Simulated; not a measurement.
# Calculated records

Some values are withheld and marked by numbers in brackets.

## The perfect Rh wire along [110], 9 atoms a period

The cell holds 9 atoms: 9 Rh. Its edges and angles: a = 14.460 Å, b = 12.216 Å, c = 2.650 Å, α = 90.0°, β = 90.0°, γ = 90.0°. Vacuum lies along a and b. The structure's axis is c.

```xyz
9
Lattice="14.4600 0.0000 0.0000 0.0000 12.2160 0.0000 0.0000 0.0000 2.6497" Properties=species:S:1:pos:R:3
Rh    3.6301    6.1082    0.0000
Rh    7.2300    3.4840    0.0000
Rh    7.2300    6.1082    0.0000
Rh   10.8299    6.1082    0.0000
Rh    5.3697    4.7308    1.3248
Rh    5.3697    7.4856    1.3248
Rh    9.0903    4.7308    1.3248
Rh    9.0903    7.4856    1.3248
Rh    7.2300    8.7324    0.0000
```

```
method                                                      : DFT PBE, plane waves, PAW; relaxation of a wire's period; PAW set soft_1 (and 1 further level or step)
program                                                     : unnamed code
settings of one run                                         : cutoff 420 eV, 1×1×30 k-mesh, Fermi-Dirac occupations, smearing width 0.05 eV, PAW set soft 1
cost                                                        : 2 runs, 4.7 min in all on 8 threads of Arm Neoverse N1, shared host (the runs of this entry)
notes                                                       : Values taken over the cell’s volume include its vacuum.
cell length, PBE                                            : 2.650 Å
ballistic conductance by band crossings, a lower bound, PBE : [1]
```

**Question.** What are the withheld values?

[1] ballistic conductance by band crossings, a lower bound, PBE (Rh wire along [110], 9 atoms a period): 11 G₀. Under PBE the cell's length is 2.65 Å, and the bands cross the Fermi level 11 times between Γ and Z, which gives a perfect wire at least 11 G₀ (opposite crossings within one step of the path cancel in such a count).

[Logs are printed without paths, hosts, clocks, repeated set-up lines and the standing remarks that a program may print on its own settings, such as how far it seeks lower states.]

[Hosts, paths, dates, database ids (printed as entryN), source tags and the programs' standing remarks are cut or masked in the printed files.]
